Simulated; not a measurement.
# Stack of 1T-SnSSe under honeycomb SnS, unshifted in a perpendicular field

Aim: how the stack of 1T-SnSSe under honeycomb SnS, unshifted screens a field along its normal, and what the field does to its bands. A positive field points along +c.

Method: plane-wave DFT, PBE-D4, built-in PAW, in the first sound run; inputs show where later runs differ.

Most raw output is cut from this account.

## Step 1: Starting point

The cell holds 5 atoms: 1 Se, 2 Sn and 2 S. Cell: a = 3.768 Å, b = 3.768 Å, c = 44.008 Å, α = 90.0°, β = 90.0°, γ = 120.0°. Regions: layer 1: 1T-SnSSe, 3 atoms (1 Se, 1 Sn and 1 S); layer 2: honeycomb SnS, 2 atoms (1 S and 1 Sn). Vacuum lies along c.

## Step 2: Relaxation

The starting cell is a guess, so the in-plane lattice and the atoms are relaxed first, with the slab cut off from its images along the normal.

Contents of input.yaml:

```yaml
crystal:
  lattice:
    - [3.7675, 0.0, 0.0]
    - [-1.88375, 3.2627507088, 0.0]
    - [0.0, 0.0, 44.0078710176]
  atoms:
    - { symbol: Se, position: [0.6666666667, 0.3333333333, 0.4260601471] }
    - { symbol: Sn, position: [0.0, 0.0, 0.452270091] }
    - { symbol: S, position: [0.3333333333, 0.6666666667, 0.4725943459] }
    - { symbol: S, position: [0.6666666667, 0.3333333333, 0.5407639695] }
    - { symbol: Sn, position: [0.3333333333, 0.6666666667, 0.5739398529] }
  periodic: [true, true, false]
kpoints:
  mp_grid: { grid: [12, 12, 1] }
hamiltonian:
  xc: pbe
  dispersion: d4
scf:
  occupations: { method: fermi_dirac, width: 0.05 }
  convergence: { dr2_threshold: 1.0e-09 }
relax:
  f_tol: 0.004
  max_steps: 90
  cell: {}
output:
  write_potential: true
  write_density: true
  volumetric_format: npy
```

On the command line:

```
$ dft run input.yaml --threads 4 --pin off --max-ram 6144MiB --backend cpu --events-out ev --progress --plain --runs-dir out
```

Wall time 2.7 min (4 threads of Arm Neoverse N1, shared host); peak memory 0.99 GiB; 10 min of CPU time.

The steps of the relaxation:

| step | energy less that of the first step (eV) | largest force component (eV/Å) | volume (Å³) |
| --- | --- | --- | --- |
| 1 | 0.0000 | 5.3408 | 540.96 |
| 2 | -1.7430 | 3.4370 | 549.06 |
| 3 | -2.5438 | 1.2939 | 547.21 |
| 4 | -2.7080 | 0.4217 | 542.41 |
| 5 | -2.7130 | 0.1456 | 541.33 |
| 6 | -2.7197 | 0.0428 | 537.57 |
| 7 | -2.7202 | 0.0076 | 538.65 |
| 8 | -2.7202 | 0.0018 | 538.67 |
| 9* | -2.7201 | 0.0018 | 538.67 |

Relaxation steps marked * repeat the geometry before them on a plane-wave basis chosen anew for their cell, so energy and pressure can jump there.

The run keeps the 6 symmetry operations that it works with, so distortions that break them were not tested.

```
cell as run  before  after  change
      a (Å)   3.768  3.760  -0.2 %
      b (Å)   3.768  3.760  -0.2 %
```

The atoms that moved most (Å, along periodic axes as changes of fractional coordinates times the final cell, across vacuum about the mean position):

```
atom     dx     dy      dz  length
 Se1  0.000  0.000  -0.636   0.636
  S3  0.000  0.000   0.381   0.381
  S4  0.000  0.000   0.218   0.218
 Sn5  0.000  0.000   0.214   0.214
 Sn2  0.000  0.000  -0.177   0.177
```

Final coordinates:

```xyz
5
Lattice="3.7595 0.0000 0.0000 -1.8798 3.2558 0.0000 0.0000 0.0000 44.0079" Properties=species:S:1:pos:R:3
Se    1.8798    1.0853   18.1138
Sn    0.0000    0.0000   19.7266
S     0.0000    2.1706   21.1790
S     1.8798    1.0853   24.0160
Sn    0.0000    2.1706   25.4717
```

The lattice constant a goes from 3.768 to 3.760 Å.

## Step 3: Single point, field 0

A sawtooth potential applies the field, turning back in the middle of the vacuum. With the dipole correction the typed value is the field outside the slab. The induced dipole is small, so the SCF threshold is tight.

The cell differs from the one that the last finished run ended in (c 44.008 → 25.358 Å).

Contents of input.yaml:

```yaml
crystal:
  lattice:
    - [3.7595082249, 0.0, 0.0]
    - [-1.8797541125, 3.2558296285, 0.0]
    - [0.0, 0.0, 25.3579208287]
  atoms:
    - { symbol: Se, position: [0.6666666667, 0.3333333333, 0.3549186884] }
    - { symbol: Sn, position: [0.0, 0.0, 0.4185220216] }
    - { symbol: S, position: [0.3333333333, 0.6666666667, 0.4757977963] }
    - { symbol: S, position: [0.6666666667, 0.3333333333, 0.5876748997] }
    - { symbol: Sn, position: [0.3333333333, 0.6666666667, 0.6450813116] }
kpoints:
  mp_grid: { grid: [12, 12, 1] }
  band_path:
    path: [[0, 0, 0], [0.5, 0, 0], [0.33333333, 0.33333333, 0], [0, 0, 0]]
    npoints: 16
hamiltonian:
  xc: pbe
  dispersion: d4
scf:
  occupations: { method: fermi_dirac, width: 0.02585 }
  convergence: { dr2_threshold: 1.0e-10 }
efield:
  axis: 3
  dipole_correction: true
  ramp_position: 0.97
  ramp_width: 0.06
  amplitude: 0
output:
  dos: { projected: true, e_range: [-6, 5] }
  bader: true
  write_potential: true
  write_density: true
  volumetric_format: npy
  elf: true
```

It took 34 s on 4 threads; peak memory 0.78 GiB.

Numbers from this step:

```
dipole along the normal            : 0.06178 e·Å
gap along the path                 : 0.9271 eV
smallest direct gap along the path : 1.363 eV
step between the vacuum levels     : -0.9133 eV
ionisation energy, upper face      : 5.128 eV
electron affinity, upper face      : 4.201 eV
ionisation energy, lower face      : 6.041 eV
gap, the smaller of path and mesh  : 0.9271 eV
```

Running mean over a fixed 2.7 Å (it still follows the layers) of the planar mean; the ramp of the sawtooth is left out. Electron's electrostatic potential energy less the Fermi level against z:

```csv
z (Å),electron's electrostatic potential energy less the Fermi level (eV)
3.5,5.56
4.0,5.56
4.5,5.56
5.0,5.56
5.5,5.56
6.0,5.53
6.5,5.39
7.0,4.80
7.5,3.50
8.0,1.95
8.5,0.185
9.0,-1.47
9.5,-2.48
10.0,-3.13
10.5,-3.68
11.0,-3.89
11.5,-3.26
12.0,-2.12
12.5,-0.709
13.0,0.695
13.5,1.11
14.0,0.629
14.5,-0.824
15.0,-2.21
15.5,-3.30
16.0,-3.37
16.5,-2.04
17.0,-0.293
17.5,1.23
18.0,2.40
18.5,3.73
19.0,4.39
19.5,4.58
20.0,4.63
20.5,4.64
21.0,4.65
21.5,4.65
22.0,4.65
```

The density of states has structure finer than the step of the table below, so its rows give means over 0.25 eV, whole bins alone (the curve runs from -6 to 2.44 eV). Peaks (eV: height): -3.680: 7.09, -2.940: 8.69, -1.670: 11.7, -1.400: 13.1, -1.040: 8.84, -0.930: 12.6, 1.830: 7.15.

Density of states against energy, zero at the Fermi level of the run, which the smearing sets inside the gap; means over each step:

energy (eV), density of states (states/eV a cell) and a bar:
```
    -5.75        0.2 #
    -5.50        0.0 
    -5.25        0.0 
    -5.00        0.5 ##
    -4.75        1.8 #######
    -4.50        2.3 #########
    -4.25        1.2 ####
    -4.00        2.1 ########
    -3.75        4.3 ################
    -3.50        3.0 ###########
    -3.25        3.5 #############
    -3.00        4.5 #################
    -2.75        4.8 ##################
    -2.50        4.1 ###############
    -2.25        2.7 ##########
    -2.00        2.0 ########
    -1.75        4.0 ###############
    -1.50        6.2 #######################
    -1.25        3.6 ##############
    -1.00        8.0 ##############################
    -0.75        3.6 ##############
    -0.50        2.0 ########
    -0.25        0.0 
     0.00        0.0 
     0.25        0.0 
     0.50        0.3 #
     0.75        0.7 ###
     1.00        0.9 ###
     1.25        1.7 #######
     1.50        2.6 ##########
     1.75        4.6 #################
     2.00        1.9 #######
     2.25        1.4 #####
```

Projected DOS per atom over height of the atomic layer and energy from the Fermi level. Layers: Se Sn S S Sn from below.

Ten even steps from '_' (0.00 states/eV) to '@' (1.89 states/eV), each cell a mean:
```
______::==
..::::==##
--==--..::
..::..____
....______
__________
__________
--__....__
@@__****++
@@__##----
@@__%%++--
..__----__
::..==##..
++--**##::
--::++++::
::::--**--
::::--==::
....::____
----==____
__________
__________
__________
```
Columns: height of the atomic layer (Å) from 9 to 16.4 (not evenly spaced); rows upwards: energy from the Fermi level (eV) from -5.96 to 2.41.

The electronic bands at the labelled points (eV, zero at the Fermi level of the run, which the smearing sets inside the gap):

```
  point  band 25  band 26  band 27  band 28  band 29  band 30  band 31  band 32
      Γ    -1.35    -0.72    -0.48    -0.48     1.30     2.02     2.81     4.32
halfway    -1.95    -1.41    -0.75    -0.67     1.51     2.11     3.64     3.95
      M    -2.42    -1.67    -1.09    -0.91     0.45     1.56     3.25     3.87
halfway    -2.76    -1.61    -1.40    -0.97     1.23     1.76     3.68     4.00
      K    -2.87    -1.76    -1.27    -1.00     1.30     1.85     3.27     4.66
halfway    -2.03    -1.55    -1.07    -0.71     1.80     2.42     3.90     3.98
      Γ    -1.35    -0.72    -0.48    -0.48     1.30     2.02     2.81     4.32
```

Electrostatic potential energy in the ca plane at fractional y = 0.333, with atoms of Se and S within 0.2 Å of it. With pseudopotentials it is smooth inside the atoms' cores, unlike the true potential.

Ten even steps from '0' (-23 eV) to '9' (5 eV), each cell a mean:
```
99999999999998754577778899999986567888899999
99999999999997312147888999999850004888999999
99999999999995245327899999999820001789999999
99999999999995255327899999999710001789999999
99999999999997222147889999999840004788999999
99999999999998643578888899999986457888899999
99999999999999988877667888999999887767889999
99999999999999999876556778899999987555789999
99999999999999999875456778899999987545789999
99999999999999988876667888999999887667889999
```
Columns run along c (16.0 Å, from fractional 0.13 to 0.76 of the cell; values clipped at the 3rd and 97th percentile), rows up along a (3.8 Å). Atoms in or near the plane, at fractional coordinates: Se at (0.35, 0.67), S at (0.59, 0.67).

Valence density in the ca plane at fractional y = 0.333, with atoms of Se and S within 0.2 Å of it. It is the smooth field of the valence electrons, not physical close to the nuclei.

Ten steps, logarithmic in the rise over the least value, from '0' (0 e/Å³) to '9' (24 e/Å³), each cell a mean:
```
00000000000000000112221111110000001222111000
00000000000000000235642100000000012333210000
00000000000000001259963100000000023323310000
00000000000000001269963100000000023323310000
00000000000000000246642100000000012333210000
00000000000000000122321110000000001222211000
00000000000000000011111111111100000111111100
00000000000000000000001111222110000000111110
00000000000000000000001112222110000000111110
00000000000000000001111111111100000111111100
```
Columns run along c (16.0 Å, from fractional 0.07 to 0.70 of the cell), rows up along a (3.8 Å). Atoms in or near the plane, at fractional coordinates: Se at (0.35, 0.67), S at (0.59, 0.67).

ELF in the ca plane at fractional y = 0.333, with atoms of Se and S within 0.2 Å of it. It is the smooth field of the valence electrons, not physical close to the nuclei.

Ten even steps from '0' (0.00) to '9' (0.90), each cell a mean:
```
00000000001468888874222343200478987433332100
00000000013689987886310110002899888631110000
00000000024799852576300000005996148731000000
00000000024799842576300000005996148731000000
00000000013689976776310010003899788631110000
00000000002468888874212333201489987432332100
00000000000134566643224666520145654334565420
00000000000000112222235788740001122234677631
00000000000000011222235788740000122234677631
00000000000123555543224677520035553234566420
```
Columns run along c (16.0 Å, from fractional 0.13 to 0.76 of the cell), rows up along a (3.8 Å). Atoms in or near the plane, at fractional coordinates: Se at (0.35, 0.67), S at (0.59, 0.67).

The gap is 0.93 eV, with the valence edge 5.13 eV and the conduction edge 4.20 eV under the upper vacuum level.

## Step 4: Atoms held, field 0.1 V/Å

Changes to input.yaml since step 3:

```diff
@@ -27,6 +27,4 @@
   ramp_width: 0.06
-  amplitude: 0
+  amplitude: 0.1
 output:
-  dos: { projected: true, e_range: [-6, 5] }
-  bader: true
   write_potential: true
@@ -34,2 +32 @@
   volumetric_format: npy
-  elf: true
```

Elapsed: 22 s, on 4 threads; peak memory 0.7 GiB; 85 s of CPU time.

The dipole is 0.124 e·Å, 0.0618 e·Å from its value without field, and the gap 0.919 eV.

## Step 5: Atoms held, field -0.1 V/Å

Changes to input.yaml since step 4:

```diff
@@ -27,3 +27,3 @@
   ramp_width: 0.06
-  amplitude: 0.1
+  amplitude: -0.1
 output:
```

Wall time 22 s (4 threads); peak memory 0.7 GiB.

The dipole is -8.0e-5 e·Å, -0.0619 e·Å from its value without field, and the gap 0.913 eV.

## Step 6: Atoms held, field 0.5 V/Å

Changes to input.yaml since step 5:

```diff
@@ -27,3 +27,3 @@
   ramp_width: 0.06
-  amplitude: -0.1
+  amplitude: 0.5
 output:
```

The job ended after 22 s (4 threads; peak memory 0.7 GiB).

The dipole is 0.372 e·Å, 0.310 e·Å from its value without field, and the gap 0.716 eV.

## Step 7: Atoms held, field -0.3 V/Å

Changes to input.yaml since step 6:

```diff
@@ -27,4 +27,6 @@
   ramp_width: 0.06
-  amplitude: 0.5
+  amplitude: -0.3
 output:
+  dos: { projected: true, e_range: [-6, 5] }
+  bader: true
   write_potential: true
@@ -32 +34,2 @@
   volumetric_format: npy
+  elf: true
```

Run time: 36 s. Hardware: 4 threads; peak memory 0.77 GiB; 2.4 min of CPU time.

The dipole is -0.124 e·Å, -0.186 e·Å from its value without field, and the gap 0.880 eV.

## Step 8: Response, atoms held

This step: plane-wave DFT, PBE-D4, built-in PAW; response to a field along the normal, atoms held.

The dipoles give the slope, and the difference of two potentials shows where the field is screened.

This step gave:

| Quantity | Value |
| --- | --- |
| equivalent conductor thickness p/(ε₀AE) | 9.144 Å |
| distance between the outer atoms | 7.358 Å |

Table of dipole of the cell by applied field:

| applied field (V/Å) | dipole of the cell (e·Å) |
| --- | --- |
| -0.300 | -0.124 |
| -0.100 | -8.0e-5 |
| 0.000 | 0.0618 |
| 0.100 | 0.124 |
| 0.500 | 0.372 |

Local field over the applied field, running mean. From the potentials at -0.1 and 0.1 V/Å; running mean over 2.5 Å. Table of local field over applied field by z:

```
z (Å)  local field over applied field
  4.5                           0.999
  5.0                           0.996
  5.5                           0.988
  6.0                           0.965
  6.5                           0.911
  7.0                           0.802
  7.5                           0.644
  8.0                           0.465
  8.5                           0.288
  9.0                           0.150
  9.5                          0.0795
 10.0                          0.0559
 10.5                          0.0483
 11.0                          0.0614
 11.5                          0.0892
 12.0                           0.135
 12.5                           0.201
 13.0                           0.258
 13.5                           0.276
 14.0                           0.251
 14.5                           0.186
 15.0                           0.108
 15.5                          0.0564
 16.0                          0.0484
 16.5                          0.0981
 17.0                           0.213
 17.5                           0.369
 18.0                           0.538
 18.5                           0.708
 19.0                           0.846
 19.5                           0.929
 20.0                           0.970
 20.5                           0.988
 21.0                           0.995
```

Electrons, planar mean, per unit field. Table of induced electron density by z:

```
z (Å)  induced electron density (e/Å³ per V/Å)
  4.5                                   5.1e-6
  5.0                                   1.7e-5
  5.5                                   5.3e-5
  6.0                                   1.6e-4
  6.5                                   4.5e-4
  7.0                                  0.00115
  7.5                                  0.00249
  8.0                                  0.00352
  8.5                                  0.00197
  9.0                                   9.5e-4
  9.5                                   4.2e-4
 10.0                                 -0.00107
 10.5                                  -2.7e-4
 11.0                                   7.1e-4
 11.5                                   1.5e-4
 12.0                                  -8.9e-4
 12.5                                 -0.00150
 13.0                                 -0.00176
 13.5                                   7.0e-5
 14.0                                  0.00184
 14.5                                  0.00157
 15.0                                   8.7e-4
 15.5                                   8.6e-5
 16.0                                  -3.5e-4
 16.5                                  -5.4e-4
 17.0                                  -9.0e-4
 17.5                                 -0.00307
 18.0                                 -0.00297
 18.5                                 -0.00177
 19.0                                  -8.4e-4
 19.5                                  -3.7e-4
 20.0                                  -1.5e-4
 20.5                                  -5.8e-5
 21.0                                  -2.1e-5
```

The smaller of the gaps on the path and on the k-mesh, counted as 0 under 0.03 eV. Gap against applied field:

| applied field (V/Å) | gap (eV) |
| --- | --- |
| -0.300 | 0.88 |
| -0.100 | 0.913 |
| 0.000 | 0.927 |
| 0.100 | 0.919 |
| 0.500 | 0.716 |

By hand: between -0.1 and 0.1 V/Å the dipole changes by 0.1237 e·Å, a slope of 0.6185 e·Å²/V. A perfect conductor of thickness t has p = ε₀AEt, so t = 180.95 × 0.6185 / 12.240 = 9.14 Å (e/ε₀ = 180.95 V·Å, A in Å²).

The induced dipole is that of a conductor 9.14 Å thick.

## Step 9: Relaxing in the field, field 0.1 V/Å

This step: plane-wave DFT, PBE-D4, built-in PAW.

Now the atoms may follow the field. A weak field makes forces of meV/Å to tens of meV/Å, so the force tolerance is set well below the usual one.

Changes to input.yaml since step 7:

```diff
@@ -13,5 +13,2 @@
   mp_grid: { grid: [12, 12, 1] }
-  band_path:
-    path: [[0, 0, 0], [0.5, 0, 0], [0.33333333, 0.33333333, 0], [0, 0, 0]]
-    npoints: 16
 hamiltonian:
@@ -27,6 +24,7 @@
   ramp_width: 0.06
-  amplitude: -0.3
+  amplitude: 0.1
+relax:
+  f_tol: 0.001
+  max_steps: 60
 output:
-  dos: { projected: true, e_range: [-6, 5] }
-  bader: true
   write_potential: true
@@ -34,2 +32 @@
   volumetric_format: npy
-  elf: true
```

It took 31 s on 4 threads; peak memory 0.67 GiB; 2 min of CPU time.

Hardly anything moved in the relaxation; the energy changed by under 0.2 meV an atom.

This step gave:

```
dipole along the normal : 0.1244 e·Å
```

The relaxation took 4 steps and lowered the energy by 3.6e-5 eV; the largest force on the free atoms ends at 9.3e-5 eV/Å.

The dipole is 0.124 e·Å, 0.0626 e·Å from its value without field, and the gap on the mesh 0.919 eV.

## Step 10: Field on, atoms free, field -0.1 V/Å

The opposite sign, again from the field-free geometry; the difference of the two cancels what relaxes without a field.

Changes to input.yaml since step 9:

```diff
@@ -24,3 +24,3 @@
   ramp_width: 0.06
-  amplitude: 0.1
+  amplitude: -0.1
 relax:
```

Run time: 31 s. Hardware: 4 threads; peak memory 0.67 GiB; 2 min of CPU time.

No atom moved by 0.005 Å in the relaxation.

Numbers from this step:

```yaml
dipole_along_the_normal: -8.59e-4 e·Å
```

The relaxation took 4 steps and lowered the energy by 4.1e-5 eV; the largest force on the free atoms ends at 7.7e-5 eV/Å.

The dipole is -8.6e-4 e·Å, -0.0626 e·Å from its value without field, and the gap on the mesh 0.920 eV.

[end of part 1 of 2]

[Logs are printed without paths, hosts, clocks, repeated set-up lines and the standing remarks that a program may print on its own settings, such as how far it seeks lower states.]

[Hosts, paths, dates, database ids (printed as entryN), source tags and the programs' standing remarks are cut or masked in the printed files.]

[Maps of the electrostatic potential energy from the program leave out the sawtooth potential of an applied field or a dipole correction, so their vacuum need not be flat; planar profiles and work functions include it.]

[The density of states shown here was stored with 400 of the rows of the run's finer table, so its peaks can read low, often by over a quarter, or be missed, and its means over a window can be off by a tenth or more.]
